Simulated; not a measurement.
## Simulated STM of Rh(111)-(2x2)-Mn surface alloy

Wanted: filled- and empty-state images of Rh(111)-(2x2)-Mn surface alloy.

Calculated with an electronic-structure code; plane-wave DFT, PBEsol, built-in PAW, in the first sound run; inputs show where later runs differ.

Report form: the programs' logs are mostly left out.

### 1. The starting structure

The cell holds 16 atoms: 15 Rh and 1 Mn. Cell: a = 5.374 Å, b = 5.374 Å, c = 23.882 Å, α = 90.0°, β = 90.0°, γ = 60.0°. Vacuum lies along c.

### 2. Relaxing the slab

The structure is relaxed first, because levels and dipoles at a surface follow the positions of the outer atoms.

Contents of input.yaml:

```yaml
crystal:
  lattice:
    - [5.374011537, 0.0, 0.0]
    - [2.6870057685, 4.6540305113, 0.0]
    - [0.0, 0.0, 23.8817930688]
  atoms:
    - { symbol: Rh, position: [0.0, 0.0, 0.3559196739] }
    - { symbol: Rh, position: [0.0, 0.5, 0.3559196739] }
    - { symbol: Rh, position: [0.5, 0.0, 0.3559196739] }
    - { symbol: Rh, position: [0.5, 0.5, 0.3559196739] }
    - { symbol: Rh, position: [0.16666667, 0.16666667, 0.4477859343] }
    - { symbol: Rh, position: [0.16666667, 0.66666667, 0.4477859343] }
    - { symbol: Rh, position: [0.66666667, 0.16666667, 0.4477859343] }
    - { symbol: Rh, position: [0.66666667, 0.66666667, 0.4477859343] }
    - { symbol: Rh, position: [0.33333333, 0.33333333, 0.5396521948] }
    - { symbol: Rh, position: [0.33333333, 0.83333333, 0.5396521948] }
    - { symbol: Rh, position: [0.83333333, 0.33333333, 0.5396521948] }
    - { symbol: Rh, position: [0.83333333, 0.83333333, 0.5396521948] }
    - { symbol: Rh, position: [0.0, 0.0, 0.6315184553] }
    - { symbol: Rh, position: [0.0, 0.5, 0.6315184553] }
    - { symbol: Rh, position: [0.5, 0.0, 0.6315184553] }
    - { symbol: Mn, position: [0.5, 0.5, 0.6440803261], spin: 3.5 }
magnetization:
  spin_polarized: true
kpoints:
  mp_grid: { grid: [6, 6, 1] }
hamiltonian:
  xc: pbesol
scf:
  occupations: { method: fermi_dirac, width: 0.1 }
  convergence: { dr2_threshold: 1.0e-08 }
efield:
  axis: 3
  dipole_correction: true
  ramp_position: 0.97
  ramp_width: 0.06
relax:
  f_tol: 0.015
  max_steps: 90
  constraints: [{ sites: [0, 1, 2, 3, 4, 5, 6, 7] }]
output:
  write_potential: true
  write_density: true
  volumetric_format: npy
```

On the command line:

```console
dft run input.yaml --threads 4 --pin off --max-ram 12288MiB --backend cpu --events-out ev --progress --plain --runs-dir out
```

Elapsed: 5.1 min, on 4 threads of Intel Xeon Platinum 8259CL at 2.50GHz (Skylake/Cascade Lake), shared host; peak memory 2.5 GiB; 19 min of CPU time.

Relaxation path:

```
step  energy less that of the first step (eV)  largest force component (eV/Å)
   1                                   0.0000                          0.9306
   2                                  -0.2039                          0.5501
   3                                  -0.2550                          0.1417
   4                                  -0.2577                          0.0187
   5                                  -0.2577                          0.0005
```

The run keeps the 6 symmetry operations that it works with, so distortions that break them were not tested.

The atoms that moved most (Å):

```
atom      dx      dy      dz  length
Mn16   0.000   0.000  -0.368   0.368
Rh14   0.000   0.008  -0.102   0.103
Rh15   0.007  -0.004  -0.102   0.103
Rh13  -0.007  -0.004  -0.102   0.103
 Rh9   0.004   0.002  -0.044   0.044
Rh10   0.000  -0.004  -0.044   0.044
Rh11  -0.004   0.002  -0.044   0.044
Rh12   0.000   0.000  -0.040   0.040
```

This step gave:

```
energy at zero smearing        : -98942.5756 eV
total moment                   : 2.906 μB
work function, upper face      : 5.098 eV
work function, lower face      : 5.307 eV
dipole along the normal        : 0.02882 e·Å
step between the vacuum levels : -0.2085 eV
```

Site moment by atom:

```
atom  site moment (μB)
 Rh1              0.00
 Rh2              0.00
 Rh3              0.00
 Rh4             -0.05
 Rh5             -0.13
 Rh6             -0.03
 Rh7             -0.03
 Rh8             -0.03
 Rh9             -0.07
Rh10             -0.07
Rh11             -0.07
Rh12             -0.07
Rh13             -0.08
Rh14             -0.08
Rh15             -0.08
Mn16              3.54
```

The relaxation took 5 steps and lowered the energy by 0.26 eV; the largest force on the free atoms ends at 5.1e-4 eV/Å.

The work function of the upper face is 5.10 eV.

### 3. Images and spectra

This step: plane-wave DFT, PBEsol, built-in PAW; Tersoff-Hamann images.

In the Tersoff-Hamann model the current follows the density of the states between the Fermi level and the bias, at the tip's place. That density is a faint tail, so the mesh is dense, empty bands are added and converged tightly, and narrow windows give the spectrum.

Contents of input.yaml:

```yaml
crystal:
  lattice:
    - [5.374011537, 0.0, 0.0]
    - [2.6870057685, 4.6540305113, 0.0]
    - [0.0, 0.0, 23.8817930688]
  atoms:
    - { symbol: Rh, position: [0.0, 0.0, 0.3559196739] }
    - { symbol: Rh, position: [0.0, 0.5, 0.3559196739] }
    - { symbol: Rh, position: [0.5, 0.0, 0.3559196739] }
    - { symbol: Rh, position: [0.5, 0.5, 0.3559196739] }
    - { symbol: Rh, position: [0.1666666667, 0.1666666667, 0.4477859343] }
    - { symbol: Rh, position: [0.1666666667, 0.6666666667, 0.4477859343] }
    - { symbol: Rh, position: [0.6666666667, 0.1666666667, 0.4477859343] }
    - { symbol: Rh, position: [0.6666666667, 0.6666666667, 0.4477859343] }
    - { symbol: Rh, position: [0.3338092552, 0.3338092552, 0.5378198948] }
    - { symbol: Rh, position: [0.3338092552, 0.8323814896, 0.5378198948] }
    - { symbol: Rh, position: [0.8323814896, 0.3338092552, 0.5378198948] }
    - { symbol: Rh, position: [0.8333333333, 0.8333333333, 0.5379902402] }
    - { symbol: Rh, position: [-0.0008800461, -0.0008800461, 0.6272314539] }
    - { symbol: Rh, position: [-0.0008800461, 0.5017600922, 0.6272314539] }
    - { symbol: Rh, position: [0.5017600922, -0.0008800461, 0.6272314539] }
    - { symbol: Mn, position: [0.5, 0.5, 0.6286719934], spin: 3.5 }
magnetization:
  spin_polarized: true
kpoints:
  mp_grid: { grid: [12, 12, 1] }
hamiltonian:
  xc: pbesol
scf:
  occupations: { method: fermi_dirac, width: 0.05 }
  convergence: { dr2_threshold: 1.0e-09 }
  n_extra_bands: 31
efield:
  axis: 3
  dipole_correction: true
  ramp_position: 0.97
  ramp_width: 0.06
output:
  band_densities:
    - { e_range: [-0.1, 0] }
    - { e_range: [-0.5, 0] }
    - { e_range: [-1.0, 0] }
    - { e_range: [0, 0.1] }
    - { e_range: [0, 0.5] }
    - { e_range: [0, 1.0] }
    - { e_range: [-2.0, -1.8] }
    - { e_range: [-1.8, -1.6] }
    - { e_range: [-1.6, -1.4] }
    - { e_range: [-1.4, -1.2] }
    - { e_range: [-1.2, -1.0] }
    - { e_range: [-1.0, -0.8] }
    - { e_range: [-0.8, -0.6] }
    - { e_range: [-0.6, -0.4] }
    - { e_range: [-0.4, -0.2] }
    - { e_range: [-0.2, 0.0] }
    - { e_range: [0.0, 0.2] }
    - { e_range: [0.2, 0.4] }
    - { e_range: [0.4, 0.6] }
    - { e_range: [0.6, 0.8] }
    - { e_range: [0.8, 1.0] }
    - { e_range: [1.0, 1.2] }
    - { e_range: [1.2, 1.4] }
    - { e_range: [1.4, 1.6] }
    - { e_range: [1.6, 1.8] }
    - { e_range: [1.8, 2.0] }
  band_residual_tolerance: 0.0001
  dos: { projected: true, e_range: [-5, 4] }
  write_potential: true
  write_density: true
  volumetric_format: npy
```

The job ended after 8.3 min (4 threads; peak memory 4.8 GiB; 32 min of CPU time).

Numbers from this step:

| Item | Value |
| --- | --- |
| energy at zero smearing | -98942.5726 eV |
| total moment | 2.750 μB |
| work function, upper face | 5.093 eV |
| work function, lower face | 5.306 eV |
| dipole along the normal | 0.02938 e·Å |
| decay constant at -0.1 V | 1.239 Å⁻¹ |
| decay constant at -0.5 V | 1.226 Å⁻¹ |
| decay constant at -1 V | 1.251 Å⁻¹ |
| decay constant at +0.1 V | 1.173 Å⁻¹ |
| decay constant at +0.5 V | 1.156 Å⁻¹ |
| decay constant at +1 V | 1.130 Å⁻¹ |
| step between the vacuum levels | -0.2126 eV |

Tip height over the top atom over a1 and a2. Constant current at the density 9.010e-04 e/Å^3, sample bias +0.5 V.

Ten even steps from '_' (2.22 Å) to '@' (2.63 Å):
```
@@@@@@%%##**##%%@@@@@@@@##******##@@
%%@@%%%%********%%%%@@%%##********##
##%%%%##**++++++**##%%%%##****++****
**####**++========++**####**********
********++==--::--==++**************
####**++==--::....::--==++**########
%%%%##**==--::..__..::--==**##%%%%@@
@@@@%%**++--::________::--++**%%@@@@
@@@@%%##++==::..______..::==++##%%@@
@@@@@@%%**==--..________..--==**%%@@
%%@@%%%%**++==::....__....::==++**%%
##%%%%####**++==--::::::::--==++**##
**######******++====------====++****
************##****++++====++++****##
####******####%%%%##****++****##%%%%
%%%%##****##%%%%@@%%%%##****##%%%%@@
@@@@%%##**##%%@@@@@@@@%%##**##%%@@@@
@@@@%%##****##%%@@@@@@%%##****##%%@@
```
Columns: a1 from 0 to 0.944; rows upwards: a2 from 0 to 0.944.

Tip height over the top atom over a1 and a2. Constant current at the density 2.801e-05 e/Å^3, sample bias +0.5 V, tip polarisation 0.4 along the up spin.

Ten even steps from '0' (3.89 Å) to '9' (4.04 Å):
```
999887889999988899
998877778899988889
888766666788888888
887765445677888888
887654333456788888
887653222235678899
987653211123567899
998753210012357899
998764210001246789
999865321001235689
999876432111234678
899887643222234678
888887765433345677
888888876655556678
888888888776667788
998888999887777889
999888999998888899
999888899999888899
```
Columns: a1 from 0 to 0.944; rows upwards: a2 from 0 to 0.944.

Tip height over the top atom over a1 and a2. Constant current at the density 5.523e-05 e/Å^3, sample bias +1 V, tip polarisation 0.4 along the up spin.

Ten even steps from '0' (3.92 Å) to '9' (4.04 Å):
```
999877789999999999
998876678899999999
998765556789999999
887765445677889999
887654333456788999
987643222234678999
997643210123467999
998753200002357899
998764210001246789
999865320000235689
898875432101234578
888876543222234567
777777655433345567
777777776654456677
877777888776667788
887777889887777889
998777899999888999
998877889999988999
```
Columns: a1 from 0 to 0.944; rows upwards: a2 from 0 to 0.944.

Tip height over the top atom over a1 and a2. Constant current at the density 1.847e-05 e/Å^3, sample bias -0.5 V, tip polarisation 0.4 along the up spin.

Ten even steps from '0' (3.92 Å) to '9' (4.05 Å):
```
988766678899999999
988765567889999999
987654445678999999
987654334567899999
987543222345789999
987543211234578999
987542100012457899
987643100001346789
988653200000235688
888754210000124578
787764321000123467
777765432211223456
666666544332334456
666666665544445566
766666777665556677
776666778877777788
887666788888888888
987766778999999999
```
Columns: a1 from 0 to 0.944; rows upwards: a2 from 0 to 0.944.

Density over a1 and a2. Constant height 4 Å over the top atom, sample bias -0.1 V.

Ten even steps from '_' (2.16 × 1e-6 e/Å³) to '@' (5.27 × 1e-6 e/Å³):
```
##++==--::::::--==++##%%%%@@@@@@%%%%
##**++--::::::::--++**##%%@@@@@@@@%%
%%##++==--::..::--==++##%%@@@@@@@@@@
%%##++==--::....::--==++##%%@@@@@@@@
%%##**==--::......::--==**##%%@@@@@@
%%##**==--::..____..::--==**##%%%%%%
####++==--::..______..::--==++####%%
##**++==--::..________..::--==++**##
**++++==--::..__________..::--==++++
======----::..____________..::----==
--------::::....__________....::::--
::::::::::::....................::::
::::::::::::::::::::::::::::::::::::
::::....::::::::----------------::::
::::......::::----==============----
--::::....::::--==++++++****++++++==
==--::::::::::--==++**##########**++
**==--::::::::--==**####%%%%%%%%####
```
Columns: a1 from 0 to 0.944; rows upwards: a2 from 0 to 0.944.

Table of local density of states 4 A over the top atom by energy, zero at the Fermi level; values in e/(Å³ eV):

```
energy (eV)  mean over the cell  over Mn (atom 16)  over Rh (atom 13)
      -1.90              8.4e-6             9.7e-6             7.5e-6
      -1.70              1.3e-5             1.7e-5             1.2e-5
      -1.50              1.5e-5             1.4e-5             1.5e-5
      -1.30              1.8e-5             1.8e-5             1.7e-5
      -1.10              2.0e-5             2.3e-5             1.9e-5
      -0.90              3.3e-5             3.5e-5             3.2e-5
      -0.70              3.3e-5             2.9e-5             3.5e-5
      -0.50              3.7e-5             3.3e-5             4.0e-5
      -0.30              3.7e-5             3.2e-5             4.0e-5
      -0.10              4.1e-5             2.8e-5             4.7e-5
      -0.05              3.5e-5             2.2e-5             4.0e-5
       0.05              5.8e-5             4.5e-5             6.4e-5
       0.10              5.5e-5             4.0e-5             6.2e-5
       0.30              5.6e-5             4.1e-5             6.4e-5
       0.50              4.7e-5             4.2e-5             5.0e-5
       0.70              4.6e-5             3.6e-5             5.1e-5
       0.90              7.9e-5             6.4e-5             8.5e-5
       1.10              7.5e-5             5.6e-5             8.2e-5
       1.30              8.3e-5             8.8e-5             8.3e-5
       1.50              7.2e-5             8.9e-5             6.8e-5
       1.70              5.9e-5             9.2e-5             5.0e-5
       1.90              1.6e-4             2.1e-4             1.4e-4
```

Spin polarisation of the vacuum states at 4 A against energy, zero at the Fermi level:

```
energy (eV)  mean over the cell  over Mn (atom 16)  over Rh (atom 13)
      -1.90               0.227              0.505              0.131
      -1.70               0.191              0.568             0.0288
      -1.50               0.426              0.664              0.357
      -1.30               0.216              0.465              0.151
      -1.10             -0.0391              0.257             -0.149
      -0.90              -0.168             0.0456             -0.241
      -0.70             0.00218              0.129            -0.0225
      -0.50             -0.0724            -0.0841            -0.0600
      -0.30               0.124              0.199              0.110
      -0.10              -0.395             -0.273             -0.399
      -0.05             -0.0914              0.213             -0.125
       0.05              0.0697              0.116             0.0637
       0.10              -0.176             -0.130             -0.177
       0.30             -0.0661             0.0245            -0.0810
       0.50              0.0358              0.204           -0.00551
       0.70             -0.0436             0.0808            -0.0720
       0.90             -0.0419              0.181            -0.0927
       1.10              -0.494             -0.318             -0.534
       1.30               0.464              0.374              0.495
       1.50               0.175           -0.00533              0.227
       1.70              0.0183             -0.405              0.285
       1.90               0.183            -0.0551              0.294
```

States from 0 to 0.5 eV. The planar mean of the window's density by height over the top atom:

```
height over the top atom (Å)  planar mean of the window's density (e/Å³)
                        1.50                                     0.00784
                        1.75                                     0.00471
                        2.00                                     0.00275
                        2.25                                     0.00158
                        2.50                                      9.0e-4
                        2.75                                      5.1e-4
                        3.00                                      2.9e-4
                        3.25                                      1.6e-4
                        3.50                                      9.3e-5
                        3.75                                      5.2e-5
                        4.00                                      2.9e-5
                        4.25                                      1.6e-5
                        4.50                                      9.2e-6
                        4.75                                      5.1e-6
                        5.00                                      2.8e-6
                        5.25                                      1.6e-6
                        5.50                                      8.8e-7
                        5.75                                      4.9e-7
                        6.00                                      2.7e-7
                        6.25                                      1.5e-7
                        6.50                                      8.5e-8
                        6.75                                      4.7e-8
                        7.00                                      2.6e-8
```

Projected DOS per atom over height of the atomic layer and energy from the Fermi level. Layers: Rh4 Rh4 Rh4 MnRh3 from below.

Ten even steps from '_' (0.18 states/eV) to '@' (2.26 states/eV), each cell a mean:
```
________
________
________
________
______..
______==
______--
--::::--
**%%##++
%%##****
##====**
@@++++##
**====**
%%++**%%
##----%%
@@++++@@
@@@@@@@@
++****++
--====--
==++++++
**++++++
==++++--
```
Columns: height of the atomic layer (Å) from 8.5 to 15.0; rows upwards: energy from the Fermi level (eV) from -4.97 to 3.92.

Site moment by atom:

```
atom  site moment (μB)
 Rh1             -0.01
 Rh2             -0.01
 Rh3             -0.01
 Rh4             -0.08
 Rh5             -0.16
 Rh6             -0.04
 Rh7             -0.04
 Rh8             -0.04
 Rh9             -0.08
Rh10             -0.08
Rh11             -0.08
Rh12             -0.06
Rh13             -0.10
Rh14             -0.10
Rh15             -0.10
Mn16              3.54
```

Spin density in the ca plane at fractional y = 0.500, with atoms of Rh and Mn within 0.2 Å of it.

Ten even steps from '0' (-0.1 e/Å³) to '9' (5.6 e/Å³), each cell a mean:
```
00000000000000000000000000000000000000000000
00000000000000000000000000000000000000000000
00000000000000000000000000000000000000000000
00000000000000000000000000000000000000000000
00000000000000000000000000000000000000000000
00000000000000000000023200000000000000000000
00000000000000000000159510000000000000000000
00000000000000000000036310000000000000000000
00000000000000000000001100000000000000000000
00000000000000000000000000000000000000000000
00000000000000000000000000000000000000000000
00000000000000000000000000000000000000000000
00000000000000000000000000000000000000000000
00000000000000000000000000000000000000000000
```
Columns run along c (16.0 Å, from fractional 0.29 to 0.96 of the cell), rows up along a (5.4 Å). Atoms in or near the plane, at fractional coordinates: Rh at (0.36, 0.00), Rh at (0.36, 0.50), Rh at (0.63, 0.00), Mn at (0.63, 0.50).

Band density in the ca plane at fractional y = 0.500, with atoms of Rh and Mn within 0.2 Å of it.

Ten steps, logarithmic in the rise over the least value, from '0' (0.00 Å⁻³) to '9' (0.19 Å⁻³), each cell a mean:
```
24687863001100011103677764210000000000000000
13455642122211133311356542100000000000000000
11222211244321245421123321100000000000000000
11122211245432244431112211000000000000000000
13455531234321233321133321000000000000000000
24687863112210121111357532100000000000000000
35899974101100010011479742100000000000000000
35798974011100011111368742100000000000000000
23566652123211132221245421000000000000000000
12233321244431244421112211000000000000000000
11112111245431245421112221100000000000000000
12344431134321234311244432100000000000000000
23577752012110122102566653210000000000000000
24688863001000011003688864210000000000000000
```
Columns run along c (16.0 Å, from fractional 0.29 to 0.96 of the cell), rows up along a (5.4 Å). Atoms in or near the plane, at fractional coordinates: Rh at (0.36, 0.00), Rh at (0.36, 0.50), Rh at (0.63, 0.00), Mn at (0.63, 0.50).

Band density in the ca plane at fractional y = 0.500, with atoms of Rh and Mn within 0.2 Å of it.

Ten steps, logarithmic in the rise over the least value, from '0' (0.00 Å⁻³) to '9' (0.57 Å⁻³), each cell a mean:
```
35788974112110122114788875310000000000000000
23567652133321234322467653210000000000000000
12333321355532355531234432110000000000000000
12233221356532356542122222100000000000000000
23455542245432344432234322100000000000000000
24788863123221122222367642100000000000000000
35899984111110011112489853100000000000000000
35799974112210122212478742100000000000000000
24677752133321233322245432100000000000000000
12344321355532355532222221100000000000000000
12233221356532356532123322100000000000000000
23455542245432345422356543210000000000000000
24688863123221123213678764210000000000000000
35799974111110011114799975310000000000000000
```
Columns run along c (16.0 Å, from fractional 0.29 to 0.96 of the cell), rows up along a (5.4 Å). Atoms in or near the plane, at fractional coordinates: Rh at (0.36, 0.00), Rh at (0.36, 0.50), Rh at (0.63, 0.00), Mn at (0.63, 0.50).

By hand: a state at energy E under a flat barrier decays with κ = 0.512 √(barrier in eV) Å⁻¹. For the window at +0.1 V the mean barrier is 5.09 − (+0.05) = 5.04 eV, so κ = 1.15 Å⁻¹ for states at the zone centre; the fit gives 1.17 Å⁻¹. It is larger, as for states with momentum along the surface, which decay faster.

Over the biases and setpoints the corrugation runs from 0.099 to 0.41 Å.

[end of part 1 of 3]

[Logs are printed without paths, hosts, clocks, repeated set-up lines and the standing remarks that a program may print on its own settings, such as how far it seeks lower states.]

[Hosts, paths, dates, database ids (printed as entryN), source tags and the programs' standing remarks are cut or masked in the printed files.]
